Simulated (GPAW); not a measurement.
# H-SiC-H chair monolayer: work function by functional and basis, part 2 of 2

Wanted: work functions and dipole of H-SiC-H chair monolayer, with the cost of each level. Where a layer proves gapped, the work function hangs on where the smearing puts the Fermi level, and the band edges take its place.

GPAW 26.7.0; GPAW, PAW setups; layer in a repeated cell with vacuum, relaxation of atoms and in-plane cell (the session's first sound run).

So far, upper work function (eV): step 3 (plane waves, PBE) 5.25; step 4 (RPBE) 5.23; step 5 (GPAW, PAW setups) 5.49; step 6 (revPBE) 5.21; step 7 (LDA) 5.44.

**8. Self-consistent run: xc = "vdW-DF2"**

Level of this step: GPAW, PAW setups; slab in vacuum (GPAW).

The same geometry under vdW-DF2, to see how far the functional moves the levels against the vacuum (the van der Waals functionals take revPBE setups).

run.py

```python
import json
import numpy as np
from ase import Atoms
from gpaw import GPAW, PW

slab = Atoms(
    ['H', 'C', 'Si', 'H'],
    positions=[
        [1.56451, 0.90327, 8.00000],
        [1.56451, 0.90327, 9.10794],
        [-0.00000, 1.80654, 9.68316],
        [-0.00000, 1.80654, 11.18235]],
    cell=[[3.12903, 0.0, 0.0], [-1.56451, 2.70981, 0.0], [0.0, 0.0, 19.1824]],
    pbc=[True, True, False])

slab.calc = GPAW(mode=PW(500), xc='vdW-DF2', kpts={'size': (12, 12, 1), 'gamma': True},
                 occupations={'name': 'fermi-dirac', 'width': 0.05}, nbands='200%',
                 convergence={'density': 1e-05}, maxiter=200,
                 poissonsolver={'dipolelayer': 'xy'},
                 symmetry={'tolerance': 1e-3}, txt='slab.txt')
result = {}
energy = slab.get_potential_energy()
fermi = slab.calc.get_fermi_level()
v = slab.calc.get_electrostatic_potential().mean((0, 1)) - fermi
n = slab.calc.get_pseudo_density().mean((0, 1))
L = slab.cell[2, 2]
z = np.arange(len(v)) * L / len(v)
low, high = slab.positions[:, 2].min(), slab.positions[:, 2].max()
below, above = np.interp([low - 5.8, high + 5.8], z, v)
slopes = [np.interp(x, z, np.gradient(v, z)) for x in (low - 5.8, high + 5.8)]
eps = np.array([[slab.calc.get_eigenvalues(k, s) for k in range(len(slab.calc.get_ibz_k_points()))]
                for s in range(slab.calc.get_number_of_spins())]) - fermi
top, bottom = eps[eps < 0].max(), eps[eps > 0].min()
dipole = slab.get_dipole_moment()[2]
print(f'energy {energy:.4f} eV, Fermi level {fermi:.4f} eV, dipole {dipole:.5f} e A')
print(f'potential 5.8 A off the faces, from the Fermi level: lower {below:.4f} eV, upper {above:.4f} eV')
print(f'slope of the potential there: lower {slopes[0]:.5f}, upper {slopes[1]:.5f} eV/A')
print(f'nearest levels on the mesh: {top:.4f} and {bottom:.4f} eV')
print('magnetic moment', round(slab.get_magnetic_moment(), 3))
result.update(energy=energy, fermi=fermi, dipole=dipole, below=below, above=above, slopes=slopes, edges=[top, bottom],
              z=z.tolist(), v=v.tolist(), n=n.tolist(), positions=slab.positions.tolist(),
              forces=slab.get_forces(apply_constraint=False).tolist(), moments=slab.get_magnetic_moments().tolist())
json.dump(result, open('result.json', 'w'))
```

Started as:

```bash
> OMP_NUM_THREADS=1 OPENBLAS_NUM_THREADS=1 python run.py
```

Output:

```text
energy -53.4283 eV, Fermi level -2.9139 eV, dipole -0.08033 e A
potential 5.8 A off the faces, from the Fermi level: lower 4.0049 eV, upper 5.7192 eV
slope of the potential there: lower -0.00014, upper 0.00017 eV/A
nearest levels on the mesh: -0.9931 and 1.4663 eV
magnetic moment 0.0
```

Elapsed: 23 s, on 1 thread of Arm Neoverse V2, shared host; peak memory 0.36 GiB.

Numbers from this step:

| Quantity | Value |
| --- | --- |
| dipole along the normal | -0.08033 e·Å |
| levels nearest the Fermi level on the mesh | -0.9931, 1.466 eV from the Fermi level |
| upper work function | 5.719 eV |
| lower work function | 4.005 eV |
| upper ionisation energy | 6.712 eV |

Table of electrostatic potential energy of an electron (without an applied field's), less the Fermi level, planar mean by z:

| z (Å) | electrostatic potential energy of an electron (without an applied field's), less the Fermi level, planar mean (eV) |
| --- | --- |
| 0 | 4.86 |
| 1 | 4.00 |
| 2 | 4.00 |
| 3 | 4.00 |
| 4 | 4.00 |
| 5 | 4.00 |
| 6 | 4.00 |
| 7 | 3.83 |
| 8 | 0.950 |
| 9 | -12.7 |
| 10 | -10.7 |
| 11 | 2.19 |
| 12 | 5.34 |
| 13 | 5.70 |
| 14 | 5.72 |
| 15 | 5.72 |
| 16 | 5.72 |
| 17 | 5.72 |
| 18 | 5.72 |
| 19 | 5.31 |

The highest filled level lies 0.993 eV under the Fermi level, so the ionisation energy from the upper face is 5.719 + 0.993 = 6.712 eV, against 6.259 eV in the base run. The gap on the mesh falls from 3.79 to 2.46 eV, more than a change of this kind should bring; an empty state of the vacuum under the conduction band is the likely cause.

**9. Real-space grid: mode = "fd"**

A real-space grid is a second complete basis, so it checks the plane-wave result.

run.py, as its differences from that of step 8:

```diff
@@ -3,3 +3,3 @@
 from ase import Atoms
-from gpaw import GPAW, PW
+from gpaw import GPAW
 
@@ -15,3 +15,3 @@
 
-slab.calc = GPAW(mode=PW(500), xc='vdW-DF2', kpts={'size': (12, 12, 1), 'gamma': True},
+slab.calc = GPAW(mode='fd', h=0.18, xc='PBE', kpts={'size': (12, 12, 1), 'gamma': True},
                  occupations={'name': 'fermi-dirac', 'width': 0.05}, nbands='200%',
```

Output:

```text
energy -21.8414 eV, Fermi level -4.4241 eV, dipole -0.08179 e A
potential 5.8 A off the faces, from the Fermi level: lower 3.5514 eV, upper 5.2968 eV
slope of the potential there: lower 0.00000, upper 0.00000 eV/A
nearest levels on the mesh: -0.9634 and 2.8301 eV
magnetic moment 0.0
```

Run time: 25 s. Hardware: 1 thread; peak memory 0.28 GiB.

This step gave:

| Item | Value |
| --- | --- |
| dipole along the normal | -0.08179 e·Å |
| levels nearest the Fermi level on the mesh | -0.9634, 2.830 eV from the Fermi level |
| upper work function | 5.297 eV |
| lower work function | 3.551 eV |
| upper ionisation energy | 6.260 eV |

The electrostatic potential energy of an electron (without an applied field's), less the Fermi level, planar mean by z:

| z (Å) | electrostatic potential energy of an electron (without an applied field's), less the Fermi level, planar mean (eV) |
| --- | --- |
| 0.0 | 4.42 |
| 0.5 | 3.55 |
| 1.0 | 3.55 |
| 1.5 | 3.55 |
| 2.0 | 3.55 |
| 2.5 | 3.55 |
| 3.0 | 3.55 |
| 3.5 | 3.55 |
| 4.0 | 3.55 |
| 4.5 | 3.55 |
| 5.0 | 3.55 |
| 5.5 | 3.55 |
| 6.0 | 3.54 |
| 6.5 | 3.52 |
| 7.0 | 3.40 |
| 7.5 | 2.78 |
| 8.0 | 0.681 |
| 8.5 | -0.219 |
| 9.0 | -12.8 |
| 9.5 | -17.0 |
| 10.0 | -10.6 |
| 10.5 | -0.443 |
| 11.0 | 2.04 |
| 11.5 | 3.60 |
| 12.0 | 4.95 |
| 12.5 | 5.23 |
| 13.0 | 5.28 |
| 13.5 | 5.29 |
| 14.0 | 5.30 |
| 14.5 | 5.30 |
| 15.0 | 5.30 |
| 15.5 | 5.30 |
| 16.0 | 5.30 |
| 16.5 | 5.30 |
| 17.0 | 5.30 |
| 17.5 | 5.30 |
| 18.0 | 5.30 |
| 18.5 | 5.30 |
| 19.0 | 5.30 |

The highest filled level lies 0.963 eV under the Fermi level, so the ionisation energy from the upper face is 5.297 + 0.963 = 6.260 eV, against 6.259 eV in the base run.

**10. Atomic orbitals: mode = "lcao"**

Atom-centred orbitals end a few angstrom from the surface, which tests how much the density's tail matters.

run.py, as its differences from that of step 9:

```diff
@@ -15,4 +15,4 @@
 
-slab.calc = GPAW(mode='fd', h=0.18, xc='PBE', kpts={'size': (12, 12, 1), 'gamma': True},
-                 occupations={'name': 'fermi-dirac', 'width': 0.05}, nbands='200%',
+slab.calc = GPAW(mode='lcao', basis='dzp', h=0.18, xc='PBE', kpts={'size': (12, 12, 1), 'gamma': True},
+                 occupations={'name': 'fermi-dirac', 'width': 0.05}, nbands='120%',
                  convergence={'density': 1e-05}, maxiter=200,
```

Output:

```text
energy -21.3352 eV, Fermi level -4.3387 eV, dipole -0.07911 e A
potential 5.8 A off the faces, from the Fermi level: lower 3.4946 eV, upper 5.1828 eV
slope of the potential there: lower 0.00000, upper 0.00000 eV/A
nearest levels on the mesh: -1.0005 and 3.2237 eV
magnetic moment 0.0
```

Wall time 30 s (1 thread); peak memory 0.21 GiB.

Numbers from this step:

```
dipole along the normal                    : -0.07911 e·Å
levels nearest the Fermi level on the mesh : -1.000, 3.224 eV from the Fermi level
upper work function                        : 5.183 eV
lower work function                        : 3.495 eV
upper ionisation energy                    : 6.183 eV
```

Electrostatic potential energy of an electron (without an applied field's), less the Fermi level, planar mean against z:

| z (Å) | electrostatic potential energy of an electron (without an applied field's), less the Fermi level, planar mean (eV) |
| --- | --- |
| 0.0 | 4.34 |
| 0.5 | 3.49 |
| 1.0 | 3.49 |
| 1.5 | 3.49 |
| 2.0 | 3.49 |
| 2.5 | 3.49 |
| 3.0 | 3.49 |
| 3.5 | 3.49 |
| 4.0 | 3.49 |
| 4.5 | 3.49 |
| 5.0 | 3.49 |
| 5.5 | 3.49 |
| 6.0 | 3.49 |
| 6.5 | 3.48 |
| 7.0 | 3.37 |
| 7.5 | 2.76 |
| 8.0 | 0.662 |
| 8.5 | -0.234 |
| 9.0 | -12.9 |
| 9.5 | -17.2 |
| 10.0 | -10.7 |
| 10.5 | -0.406 |
| 11.0 | 2.15 |
| 11.5 | 3.64 |
| 12.0 | 4.91 |
| 12.5 | 5.14 |
| 13.0 | 5.18 |
| 13.5 | 5.18 |
| 14.0 | 5.18 |
| 14.5 | 5.18 |
| 15.0 | 5.18 |
| 15.5 | 5.18 |
| 16.0 | 5.18 |
| 16.5 | 5.18 |
| 17.0 | 5.18 |
| 17.5 | 5.18 |
| 18.0 | 5.18 |
| 18.5 | 5.18 |
| 19.0 | 5.18 |

The highest filled level lies 1.00 eV under the Fermi level, so the ionisation energy from the upper face is 5.183 + 1.00 = 6.183 eV, against 6.259 eV in the base run.

**11. The ladder**

Times are for 1 thread of Arm Neoverse V2, shared host. The series side by side:

| no. | run | upper ionisation energy (eV) | time | memory (GiB) |
| --- | --- | --- | --- | --- |
| 1 | pw | 6.259 | 14 s | 0.2 |
| 2 | RPBE | 6.201 | 15 s | 0.2 |
| 3 | optPBE vdW | 6.499 | 22 s | 0.36 |
| 4 | revPBE | 6.191 | 15 s | 0.2 |
| 5 | LDA | 6.403 | 13 s | 0.19 |
| 6 | vdW DF2 | 6.712 | 23 s | 0.36 |
| 7 | fd | 6.260 | 25 s | 0.28 |
| 8 | lcao | 6.183 | 30 s | 0.21 |

**12. Side by side**

Results and costs are gathered.

This step: comparison of work functions, dipole and cost (GPAW 26.7.0).

Ladder, by row:

| step | code | work function, upper (eV) | work function, lower (eV) | dipole (e Å) | wall time (s) | peak memory (GiB) | threads |
| --- | --- | --- | --- | --- | --- | --- | --- |
| pw | GPAW | 5.252 | 3.506 | -0.08183 | 13.94 | 0.2 | 1 |
| RPBE | GPAW | 5.231 | 3.467 | -0.08268 | 14.59 | 0.2 | 1 |
| optPBE-vdW | GPAW | 5.491 | 3.765 | -0.08086 | 22 | 0.36 | 1 |
| revPBE | GPAW | 5.21 | 3.446 | -0.08265 | 14.6 | 0.2 | 1 |
| LDA | GPAW | 5.438 | 3.737 | -0.07969 | 13.33 | 0.19 | 1 |
| vdW-DF2 | GPAW | 5.719 | 4.005 | -0.08033 | 22.74 | 0.36 | 1 |
| fd | GPAW | 5.297 | 3.551 | -0.08179 | 24.58 | 0.28 | 1 |
| lcao | GPAW | 5.183 | 3.495 | -0.07911 | 30.24 | 0.21 | 1 |

**13. A changed run**

One more run, with changed settings.

This step: GPAW, PAW setups; slab in vacuum (GPAW 26.7.0).

run.py, as its differences from that of step 10:

```diff
@@ -3,3 +3,4 @@
 from ase import Atoms
-from gpaw import GPAW
+from gpaw import GPAW, PW
+from gpaw.external import ConstantElectricField
 
@@ -15,6 +16,7 @@
 
-slab.calc = GPAW(mode='lcao', basis='dzp', h=0.18, xc='PBE', kpts={'size': (12, 12, 1), 'gamma': True},
-                 occupations={'name': 'fermi-dirac', 'width': 0.05}, nbands='120%',
-                 convergence={'density': 1e-05}, maxiter=200,
+slab.calc = GPAW(mode=PW(500), xc='PBE', kpts={'size': (12, 12, 1), 'gamma': True},
+                 occupations={'name': 'fermi-dirac', 'width': 0.05}, nbands='200%',
+                 convergence={'density': 1e-05}, maxiter=75,
                  poissonsolver={'dipolelayer': 'xy'},
+                 external=ConstantElectricField(3.0, [0, 0, 1]),
                  symmetry={'tolerance': 1e-3}, txt='slab.txt')
```

Output:

```text
energy -23.1184 eV, Fermi level -8.2672 eV, dipole 1.11463 e A
potential 5.8 A off the faces, from the Fermi level: lower 24.2767 eV, upper 2.3696 eV
slope of the potential there: lower -1.96910, upper 0.02950 eV/A
nearest levels on the mesh: -0.1192 and 0.0497 eV
magnetic moment 0.0
```

It took 99 s on 1 thread; peak memory 0.31 GiB.

The run finished. A setting was moved off its sound value on purpose, so it serves as a test and not as the result.

The fault put into the input: a field far too strong (field = 3.0).

The two runs compared:

| quantity | this run | sound run | difference |
| --- | --- | --- | --- |
| dipole along the normal (e·Å) | 1.1146 | -0.081828 | 1.20 |

The dipole along the normal changes sign: 1.11 e·Å against -0.0818 e·Å.

**14. Outcome**

| Quantity | Value |
| --- | --- |
| work function, upper and lower face (Fermi level placed in the gap by the smearing) | 5.252 and 3.506 eV |
| ionisation energy from the upper face (highest filled level on the mesh) | 6.26 eV |
| electron affinity from the upper face (lowest empty Kohn-Sham level on the mesh) | 2.47 eV |
| dipole along the normal | -0.0818 e Å |

**Reading.** With plane waves and PBE the ionisation energy from the upper face is 6.26 eV and the Kohn-Sham electron affinity 2.47 eV. The two faces differ by 1.7 eV, the step that the slab's dipole makes (e p/(ε0 A) gives 1.7 eV), so the dipole layer is needed. The levels nearest the Fermi level on the mesh lie 3.79 eV apart, so the slab is gapped there: the smearing puts the Fermi level inside the gap, and from either face the ionisation energy is the work function plus 1.0 eV. Both are Kohn-Sham levels on the mesh, and semilocal gaps are too small, so the affinity tends to come out too large and the ionisation energy too small. Work functions of a gapped slab move with the place of the Fermi level in the gap; over the runs without a planted fault the highest filled level on the mesh lies 6.18 (lcao) to 6.71 eV (vdW-DF2) under the upper vacuum level. The relaxation of atoms and cell ran in a fully periodic cell without the dipole layer, so the atoms of this polar layer felt a small spurious field. The layer's cell and atoms come from the relaxation; spin-orbit coupling and temperature are left out.

[Logs are printed without paths, hosts, clocks, repeated set-up lines and the standing remarks that a program may print on its own settings, such as how far it seeks lower states.]

[Hosts, paths, dates, database ids (printed as entryN), source tags and the programs' standing remarks are cut or masked in the printed files.]
